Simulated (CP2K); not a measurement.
# NEXAFS of 2-acetylthiophene from linear-response TDDFT, part 2 of 2

Aim: the absorption lines of gas-phase 2-acetylthiophene (S L₂,₃ edge), atom by atom, and how they depend on functional, basis and the core-level correction.

CP2K 2026.2; core excitations of 2-acetylthiophene by linear-response TDDFT with core-valence separation.

So far. Step 2 (Geometry): The optimisation converged. Bond lengths (Å): C1–C2 1.517, C2–O3 1.236, C2–C4 1.470, C4–C5 1.389, C4–S8 1.734, C5–C6 1.415, C6–C7 1.382, C7–S8 1.710, C–H 1.087 to 1.100. Step 4 (GW2X correction, S L₂,₃ edge): The lowest line over the strength cut lies at 167.57 eV, against 164.68 eV (PBEh(45%), aug-cc-pVDZ).

## Step 5: Another functional, S L₂,₃ edge

Level of this step: core excitations by linear-response TDDFT with core-valence separation, all-electron GAPW, PBEh(60%), spin-orbit coupling (CP2K).

Changed: functional from PBEh(45%) to PBEh(60%).

Contents of run.inp:

```
&GLOBAL
  PROJECT mol
  RUN_TYPE ENERGY
  PRINT_LEVEL LOW
  PREFERRED_DIAG_LIBRARY SCALAPACK
&END GLOBAL
&FORCE_EVAL
  &DFT
    BASIS_SET_FILE_NAME EMSL_BASIS_SETS
    POTENTIAL_FILE_NAME POTENTIAL
    AUTO_BASIS RI_XAS MEDIUM
    CHARGE 0
    &MGRID
      CUTOFF 300
      REL_CUTOFF 50
      NGRIDS 5
    &END MGRID
    &QS
      METHOD GAPW
    &END QS
    &POISSON
      PERIODIC NONE
      PSOLVER WAVELET
    &END POISSON
    &SCF
      SCF_GUESS ATOMIC
      EPS_SCF 1.0E-07
      MAX_SCF 60
    &END SCF
    &RELATIVISTIC
      METHOD ZORA
      ZORA_TYPE MP
      TRANSFORMATION ATOM
    &END RELATIVISTIC
    &XC
      &XC_FUNCTIONAL
        &HYB_GGA_XC_PBEH
          _BETA 0.60
        &END HYB_GGA_XC_PBEH
      &END XC_FUNCTIONAL
      &HF
        FRACTION 0.6
        &MEMORY
          MAX_MEMORY 4800
        &END MEMORY
      &END HF
    &END XC
    &XAS_TDP
      &DONOR_STATES
        DEFINE_EXCITED BY_INDEX
        ATOM_LIST 8
        STATE_TYPES 2p
        N_SEARCH 12
        LOCALIZE
      &END DONOR_STATES
      TAMM_DANCOFF T
      N_EXCITED 16
      EXCITATIONS RCS_SINGLET
      EXCITATIONS RCS_TRIPLET
      SOC
      GRID S 150 200
      &KERNEL
        RI_REGION 3
        &XC_FUNCTIONAL
          &HYB_GGA_XC_PBEH
            _BETA 0.60
          &END HYB_GGA_XC_PBEH
        &END XC_FUNCTIONAL
        &EXACT_EXCHANGE
          FRACTION 0.6
        &END EXACT_EXCHANGE
      &END KERNEL
    &END XAS_TDP
    &LOCALIZE
    &END LOCALIZE
  &END DFT
  &SUBSYS
    &CELL
      ABC 15 15 15
      PERIODIC NONE
    &END CELL
    &TOPOLOGY
      &CENTER_COORDINATES
      &END CENTER_COORDINATES
    &END TOPOLOGY
    &COORD
      C    -2.324162   -0.250668   -0.399240
      C    -1.329740   -0.454067    0.728580
      O    -1.685132   -0.870333    1.837079
      C     0.080679   -0.138549    0.460927
      C     0.690993    0.347055   -0.688350
      C     2.086891    0.521068   -0.537345
      C     2.519186    0.164351    0.726391
      S     1.241511   -0.377029    1.726278
      H    -3.321089   -0.536241   -0.049779
      H    -2.052900   -0.858878   -1.273862
      H    -2.336076    0.800221   -0.722341
      H     0.145624    0.568676   -1.603357
      H     2.749935    0.888726   -1.317488
      H     3.534280    0.195667    1.112508
    &END COORD
    &KIND C
      BASIS_SET aug-cc-pVDZ
      POTENTIAL ALL
    &END KIND
    &KIND O
      BASIS_SET aug-cc-pVDZ
      POTENTIAL ALL
    &END KIND
    &KIND S
      BASIS_SET aug-cc-pVDZ
      POTENTIAL ALL
    &END KIND
    &KIND H
      BASIS_SET aug-cc-pVDZ
      POTENTIAL ALL
    &END KIND
  &END SUBSYS
&END FORCE_EVAL
```

On the command line:

```sh
> OMP_NUM_THREADS=2 cp2k.psmp -i run.inp -o run.out
```

Numbers of over 12 decimals in the logs are rounded to 6 here.

The program printed:

```text
 [... SCF ...]
 Total energy:                                              -707.022401
 [...]
  # Start of calculations for donor state of type 2p for atom   8 of kind S
    The following localized MO(s) have been associated with the donor state(s)
    based on the overlap with the components of a minimal STO basis:
                                             Spin   MO index     overlap(sum)
                                                1         10          1.39575
[...]
1        12      1.000
    Calculations done:
    First singlet XAS excitation energy (eV):                167.261541
    First triplet XAS excitation energy (eV):                167.009093
    First SOC XAS excitation energy (eV):                    166.690315
  !===========================================================================!
  !     End of TDDFPT driven X-rays absorption spectroscopy calculations      !
  !===========================================================================!
 ENERGY| Total FORCE_EVAL ( QS ) energy [hartree]           -707.022401
```

Elapsed: 2.8 min, on 2 threads of Arm Neoverse V1, shared host; peak memory 3.4 GiB.

The lowest line over the strength cut lies at 167.40 eV, against 164.68 eV (PBEh(45%), aug-cc-pVDZ).

## Step 6: Another basis, S L₂,₃ edge

Changed: basis from aug-cc-pVDZ to pc-2.

Contents of run.inp:

```
&GLOBAL
  PROJECT mol
  RUN_TYPE ENERGY
  PRINT_LEVEL LOW
  PREFERRED_DIAG_LIBRARY SCALAPACK
&END GLOBAL
&FORCE_EVAL
  &DFT
    BASIS_SET_FILE_NAME EMSL_BASIS_SETS
    POTENTIAL_FILE_NAME POTENTIAL
    AUTO_BASIS RI_XAS MEDIUM
    CHARGE 0
    &MGRID
      CUTOFF 300
      REL_CUTOFF 50
      NGRIDS 5
    &END MGRID
    &QS
      METHOD GAPW
    &END QS
    &POISSON
      PERIODIC NONE
      PSOLVER WAVELET
    &END POISSON
    &SCF
      SCF_GUESS ATOMIC
      EPS_SCF 1.0E-07
      MAX_SCF 60
    &END SCF
    &RELATIVISTIC
      METHOD ZORA
      ZORA_TYPE MP
      TRANSFORMATION ATOM
    &END RELATIVISTIC
    &XC
      &XC_FUNCTIONAL
        &HYB_GGA_XC_PBEH
          _BETA 0.45
        &END HYB_GGA_XC_PBEH
      &END XC_FUNCTIONAL
      &HF
        FRACTION 0.45
        &MEMORY
          MAX_MEMORY 4800
        &END MEMORY
      &END HF
    &END XC
    &XAS_TDP
      &DONOR_STATES
        DEFINE_EXCITED BY_INDEX
        ATOM_LIST 8
        STATE_TYPES 2p
        N_SEARCH 12
        LOCALIZE
      &END DONOR_STATES
      TAMM_DANCOFF T
      N_EXCITED 16
      EXCITATIONS RCS_SINGLET
      EXCITATIONS RCS_TRIPLET
      SOC
      GRID S 150 200
      &KERNEL
        RI_REGION 3
        &XC_FUNCTIONAL
          &HYB_GGA_XC_PBEH
            _BETA 0.45
          &END HYB_GGA_XC_PBEH
        &END XC_FUNCTIONAL
        &EXACT_EXCHANGE
          FRACTION 0.45
        &END EXACT_EXCHANGE
      &END KERNEL
    &END XAS_TDP
    &LOCALIZE
    &END LOCALIZE
  &END DFT
  &SUBSYS
    &CELL
      ABC 15 15 15
      PERIODIC NONE
    &END CELL
    &TOPOLOGY
      &CENTER_COORDINATES
      &END CENTER_COORDINATES
    &END TOPOLOGY
    &COORD
      C    -2.324162   -0.250668   -0.399240
      C    -1.329740   -0.454067    0.728580
      O    -1.685132   -0.870333    1.837079
      C     0.080679   -0.138549    0.460927
      C     0.690993    0.347055   -0.688350
      C     2.086891    0.521068   -0.537345
      C     2.519186    0.164351    0.726391
      S     1.241511   -0.377029    1.726278
      H    -3.321089   -0.536241   -0.049779
      H    -2.052900   -0.858878   -1.273862
      H    -2.336076    0.800221   -0.722341
      H     0.145624    0.568676   -1.603357
      H     2.749935    0.888726   -1.317488
      H     3.534280    0.195667    1.112508
    &END COORD
    &KIND C
      BASIS_SET pc-2
      POTENTIAL ALL
    &END KIND
    &KIND O
      BASIS_SET pc-2
      POTENTIAL ALL
    &END KIND
    &KIND S
      BASIS_SET pc-2
      POTENTIAL ALL
    &END KIND
    &KIND H
      BASIS_SET pc-2
      POTENTIAL ALL
    &END KIND
  &END SUBSYS
&END FORCE_EVAL
```

The program printed:

```text
 [... SCF ...]
 Total energy:                                              -707.063188
 [...]
  # Start of calculations for donor state of type 2p for atom   8 of kind S
    The following localized MO(s) have been associated with the donor state(s)
    based on the overlap with the components of a minimal STO basis:
                                             Spin   MO index     overlap(sum)
                                                1         10          1.39665
[...]
1        12      1.000
    Calculations done:
    First singlet XAS excitation energy (eV):                163.475983
    First triplet XAS excitation energy (eV):                163.215108
    First SOC XAS excitation energy (eV):                    162.885709
  !===========================================================================!
  !     End of TDDFPT driven X-rays absorption spectroscopy calculations      !
  !===========================================================================!
 ENERGY| Total FORCE_EVAL ( QS ) energy [hartree]           -707.063188
```

Elapsed: 4.1 min, on 2 threads; peak memory 5.7 GiB; 7.6 min of CPU time.

The lowest line over the strength cut lies at 163.08 eV, against 164.68 eV (PBEh(45%), aug-cc-pVDZ).

```tsv
atom	energy (eV)	states	strength, one atom
S8 (bonded to 2 C)	163.08	2	0.0006
	163.82	1	0.0053
	164.07	1	0.0032
	164.19	2	0.0004
```

## Step 7: The S L₂,₃ edge level by level

```tsv
level	exact exchange (%)	S8 (eV)
PBEh(45%)	45	164.8
PBEh(60%)	60	167.5
PBEh(45%) + GW2X	45	167.7
```

First maxima of the broadened partial spectra.

## Step 8: Summary of results

```
S L₂,₃ edge, leading lines, PBEh(45%) + GW2X : S8 168.95 eV
```

**Reading.** Lines are vertical, at one geometry, with no vibrational structure. GW2X ionisation energies and lines can be off by 1 to 2 eV either way, and a good line position may hide errors that cancel. Rydberg lines, and the discretised continuum above threshold, depend on the basis and the box.

[Banner, clock and machine lines of the logs are left out without a mark of their own.]

[Logs are printed without paths, hosts, clocks, repeated set-up lines and the standing remarks that a program may print on its own settings, such as how far it seeks lower states.]

[Hosts, paths, dates, database ids (printed as entryN), source tags and the programs' standing remarks are cut or masked in the printed files.]
